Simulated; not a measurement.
# Photoemission of amorphous ZnInGaO4, part 3 of 3

Wanted: XPS lines and valence band of amorphous ZnInGaO4, from a random start taken through short hot and cool dynamics. Spin–orbit coupling is left out of the bands throughout.

DFT, PBE, plane-wave PAW, scalar-relativistic; PAW set soft_1.

So far, gap on the k-mesh (eV): step 7 (valence states) 0.469.

### Step 8. Z+1 stand-in on atom 1

System of this step: Zn4In3Ga4SnO16. The cell holds 28 atoms: 1 Sn, 3 In, 4 Ga, 4 Zn and 16 O. Its edges and angles: a = 7.111 Å, b = 7.111 Å, c = 7.111 Å, α = 90.0°, β = 90.0°, γ = 90.0°.

An atom with a screened core hole acts much like the next element, so total energies with that element on different sites give core-level shifts.

File input.yaml:

```yaml
crystal:
  lattice:
    - [7.1105308875, 0.0, 0.0]
    - [0.0, 7.1105308875, 0.0]
    - [0.0, 0.0, 7.1105308875]
  atoms:
    - { symbol: Sn, position: [0.2594188147, 1.1087402791, 0.0702448623] }
    - { symbol: In, position: [0.7922041883, 0.9463464627, 0.3340111708] }
    - { symbol: In, position: [0.4963144849, 0.6743583591, 0.0160778552] }
    - { symbol: In, position: [0.2000423547, 0.4299310692, 0.6920450306] }
    - { symbol: Ga, position: [0.4918452897, 0.3090141885, 0.3647984598] }
    - { symbol: Ga, position: [0.6958338858, 0.5014094865, 0.6917649663] }
    - { symbol: Ga, position: [0.0570657538, 0.7335379437, 0.0753614522] }
    - { symbol: Ga, position: [0.3841989639, 0.7631250316, 0.4311510717] }
[... 16 atom lines left out ...]
    - { symbol: O, position: [1.5459428095, 0.7165501039, -0.2881064299] }
    - { symbol: O, position: [0.8809472983, 0.6712728459, 1.2468374855] }
    - { symbol: O, position: [0.9594057442, 0.9929612329, 0.0536888649] }
    - { symbol: O, position: [0.504349213, 0.9964972035, 0.4309477751] }
kpoints:
  mp_grid: { grid: [2, 2, 2] }
scf:
  occupations: { method: fermi_dirac, width: 0.03 }
  n_extra_bands: 24
hamiltonian:
  xc: pbe
  pseudopotentials: { kind: paw, paw: { folder: soft_1 } }
output:
  forces: true
  stress: true
```

The run is started by

```
$ dft run input.yaml --threads 8 --pin off --max-ram 23552MiB --backend cpu --events-out ev --progress --plain --runs-dir out
```

The job ended after 4.2 s (8 threads of Arm Neoverse V2, shared host; peak memory 2.1 GiB).

This run has no spin polarisation although its electron count is odd.

This step gave:

| Property | Result |
| --- | --- |
| free energy | -60303.7150 eV |
| energy at zero smearing | -60303.7145 eV |
| smearing term TS | 9.98e-4 eV |
| Fermi energy | 9.189 eV |
| pressure | 4.567 GPa |

The largest force, 0.78 eV/Å, shows that the atoms would still move at this level, mesh and basis.

### Step 9. Z+1 stand-in on atom 2

System of this step: Zn4In3Ga4SnO16. The cell holds 28 atoms: 3 In, 1 Sn, 4 Ga, 4 Zn and 16 O. Cell: a = 7.111 Å, b = 7.111 Å, c = 7.111 Å, α = 90.0°, β = 90.0°, γ = 90.0°.

The same swap on atom 2.

Changes to input.yaml since step 8:

```diff
@@ -6,4 +6,4 @@
   atoms:
-    - { symbol: Sn, position: [0.2594188147, 1.1087402791, 0.0702448623] }
-    - { symbol: In, position: [0.7922041883, 0.9463464627, 0.3340111708] }
+    - { symbol: In, position: [0.2594188147, 1.1087402791, 0.0702448623] }
+    - { symbol: Sn, position: [0.7922041883, 0.9463464627, 0.3340111708] }
     - { symbol: In, position: [0.4963144849, 0.6743583591, 0.0160778552] }
```

Wall time 4.2 s (8 threads); peak memory 2.1 GiB.

This step gave:

| Item | Value |
| --- | --- |
| free energy | -60303.6412 eV |
| energy at zero smearing | -60303.6386 eV |
| smearing term TS | 0.005251 eV |
| Fermi energy | 9.177 eV |
| pressure | 4.732 GPa |

The run ends at a pressure of 4.73 GPa, with forces up to 0.74 eV/Å.

### Step 10. Z+1 stand-in on atom 5

A self-consistent run at this geometry gives its density, potential and energy.

System of this step: Zn4In4Ga3GeO16. The cell holds 28 atoms: 4 In, 1 Ge, 3 Ga, 4 Zn and 16 O. Cell: a = 7.111 Å, b = 7.111 Å, c = 7.111 Å, α = 90.0°, β = 90.0°, γ = 90.0°.

The same swap on atom 5.

Changes to input.yaml since step 9:

```diff
@@ -7,6 +7,6 @@
     - { symbol: In, position: [0.2594188147, 1.1087402791, 0.0702448623] }
-    - { symbol: Sn, position: [0.7922041883, 0.9463464627, 0.3340111708] }
+    - { symbol: In, position: [0.7922041883, 0.9463464627, 0.3340111708] }
     - { symbol: In, position: [0.4963144849, 0.6743583591, 0.0160778552] }
     - { symbol: In, position: [0.2000423547, 0.4299310692, 0.6920450306] }
-    - { symbol: Ga, position: [0.4918452897, 0.3090141885, 0.3647984598] }
+    - { symbol: Ge, position: [0.4918452897, 0.3090141885, 0.3647984598] }
     - { symbol: Ga, position: [0.6958338858, 0.5014094865, 0.6917649663] }
```

Elapsed: 4.2 s, on 8 threads; peak memory 2.1 GiB.

This step gave:

```
free energy             : -60388.6007 eV
energy at zero smearing : -60388.5976 eV
smearing term TS        : 0.006361 eV
Fermi energy            : 9.333 eV
pressure                : 4.715 GPa
```

The run ends at a pressure of 4.72 GPa, with forces up to 1.2 eV/Å.

### Step 11. Z+1 stand-in on atom 6

System of this step: Zn4In4Ga3GeO16. The cell holds 28 atoms: 4 In, 3 Ga, 1 Ge, 4 Zn and 16 O. Cell: a = 7.111 Å, b = 7.111 Å, c = 7.111 Å, α = 90.0°, β = 90.0°, γ = 90.0°.

The same swap on atom 6.

Changes to input.yaml since step 10:

```diff
@@ -10,4 +10,4 @@
     - { symbol: In, position: [0.2000423547, 0.4299310692, 0.6920450306] }
-    - { symbol: Ge, position: [0.4918452897, 0.3090141885, 0.3647984598] }
-    - { symbol: Ga, position: [0.6958338858, 0.5014094865, 0.6917649663] }
+    - { symbol: Ga, position: [0.4918452897, 0.3090141885, 0.3647984598] }
+    - { symbol: Ge, position: [0.6958338858, 0.5014094865, 0.6917649663] }
     - { symbol: Ga, position: [0.0570657538, 0.7335379437, 0.0753614522] }
```

It took 4.4 s on 8 threads; peak memory 2.1 GiB.

This step gave:

```yaml
free_energy: -60388.7713 eV
energy_at_zero_smearing: -60388.7637 eV
smearing_term_ts: 0.01513 eV
fermi_energy: 9.477 eV
pressure: 4.701 GPa
```

The run ends at a pressure of 4.70 GPa, with forces up to 1.6 eV/Å.

### Step 12. Z+1 stand-in on atom 9

System of this step: Zn3In4Ga5O16. The cell holds 28 atoms: 4 In, 5 Ga, 3 Zn and 16 O. Cell: a = 7.111 Å, b = 7.111 Å, c = 7.111 Å, α = 90.0°, β = 90.0°, γ = 90.0°.

The same swap on atom 9.

Changes to input.yaml since step 11:

```diff
@@ -11,6 +11,6 @@
     - { symbol: Ga, position: [0.4918452897, 0.3090141885, 0.3647984598] }
-    - { symbol: Ge, position: [0.6958338858, 0.5014094865, 0.6917649663] }
+    - { symbol: Ga, position: [0.6958338858, 0.5014094865, 0.6917649663] }
     - { symbol: Ga, position: [0.0570657538, 0.7335379437, 0.0753614522] }
     - { symbol: Ga, position: [0.3841989639, 0.7631250316, 0.4311510717] }
-    - { symbol: Zn, position: [0.9468382651, 0.417457225, 0.3316963528] }
+    - { symbol: Ga, position: [0.9468382651, 0.417457225, 0.3316963528] }
     - { symbol: Zn, position: [0.5773269603, 1.0088201572, -0.293063156] }
```

It took 4.2 s on 8 threads; peak memory 2.1 GiB; 32 s of CPU time.

Numbers from this step:

- free energy: -60341.8491 eV
- energy at zero smearing: -60341.8469 eV
- smearing term TS: 0.004229 eV
- Fermi energy: 9.373 eV
- pressure: 4.648 GPa

The run ends at a pressure of 4.65 GPa, with forces up to 1.2 eV/Å.

### Step 13. Z+1 stand-in on atom 10

System of this step: Zn3In4Ga5O16. The cell holds 28 atoms: 4 In, 5 Ga, 3 Zn and 16 O. Cell: a = 7.111 Å, b = 7.111 Å, c = 7.111 Å, α = 90.0°, β = 90.0°, γ = 90.0°.

The same swap on atom 10.

Changes to input.yaml since step 12:

```diff
@@ -14,4 +14,4 @@
     - { symbol: Ga, position: [0.3841989639, 0.7631250316, 0.4311510717] }
-    - { symbol: Ga, position: [0.9468382651, 0.417457225, 0.3316963528] }
-    - { symbol: Zn, position: [0.5773269603, 1.0088201572, -0.293063156] }
+    - { symbol: Zn, position: [0.9468382651, 0.417457225, 0.3316963528] }
+    - { symbol: Ga, position: [0.5773269603, 1.0088201572, -0.293063156] }
     - { symbol: Zn, position: [1.0854706462, 0.9400084661, 0.6851632393] }
```

Elapsed: 3.6 s, on 8 threads; peak memory 2.1 GiB.

Numbers from this step:

```yaml
free_energy: -60341.9446 eV
energy_at_zero_smearing: -60341.9409 eV
smearing_term_ts: 0.007458 eV
fermi_energy: 9.548 eV
pressure: 4.728 GPa
```

The run ends at a pressure of 4.73 GPa, with forces up to 1.5 eV/Å.

### Step 14. Shifts from the Z+1 runs

An atom with a screened core hole acts like the next element, so the difference of two such total energies is the shift between the two sites; positive is more bound. Shifts count from the last listed atom of each element.

| atom | region | replaced by | shell meant | free energy (eV) | shift (eV) |
| --- | --- | --- | --- | --- | --- |
| In1 | - | Sn | 3d | -60303.715 | -0.07 |
| In2 | - | Sn | 3d | -60303.641 | +0.00 |
| Ga5 | - | Ge | 2p | -60388.601 | +0.17 |
| Ga6 | - | Ge | 2p | -60388.771 | +0.00 |
| Zn9 | - | Ga | 2p | -60341.849 | +0.10 |
| Zn10 | - | Ga | 2p | -60341.945 | +0.00 |

The stand-in's nearest image is 7.1 Å away. The method gives no absolute levels and the same shift for every shell of an atom.

### Step 15. Results

```yaml
strongest_listed_peak_within_13_ev_of_the_zero_at_1486p7_ev: 12.9 eV binding, mostly In 4d
strongest_listed_peak_within_13_ev_of_the_zero_at_21p2_ev: 0.9 eV binding, mostly O 2p
zn_3d_centre_of_the_filled_part: -4.67 eV (10.0 states an atom)
spread_of_the_in_level_over_the_listed_sites: 0.07 eV
spread_of_the_ga_level_over_the_listed_sites: 0.17 eV
spread_of_the_zn_level_over_the_listed_sites: 0.10 eV
```

Over the listed sites the core levels spread as follows: In 0.07 eV, Ga 0.17 eV and Zn 0.10 eV. Among the sites run, the most bound Ga 2p level is that of Ga5, bonded to 5 O; the least bound, 0.17 eV shallower, that of Ga6, bonded to 4 O. That is the order that electronegative neighbours give as a rule, though screening of the hole enters too. At 21.2 eV the valence spectrum has its highest listed peaks within 10.8 eV at 0.9 eV (O 2p) and 5.2 eV (O 2p). At 1486.7 eV the valence spectrum has its highest listed peak within 13 eV at 12.9 eV (In 4d). The shell named is the one with most of the intensity, cross sections included, not always the one with most states there. In the main run, from 1486.7 eV towards hard X-rays the O 2s share grows by 9 points, as its cross section falls more slowly with photon energy than those of the shells it gains on. Semilocal functionals put filled localised shells such as Ga 3d too near the top of the filled states. The spectra rest on a 2×2×2 mesh, so closely spaced maxima can be ripples of the mesh. Spin–orbit coupling is left out, which matters for the heavy atoms here. The dynamics last under a picosecond in a cell of a few dozen atoms, so the model holds more coordination defects than a real glass, and only a few sites got holes.

[Logs are printed without paths, hosts, clocks, repeated set-up lines and the standing remarks that a program may print on its own settings, such as how far it seeks lower states.]

[Hosts, paths, dates, database ids (printed as entryN), source tags and the programs' standing remarks are cut or masked in the printed files.]

[Maps of the electrostatic potential energy from the program leave out the sawtooth potential of an applied field or a dipole correction, so their vacuum need not be flat; work functions include it.]
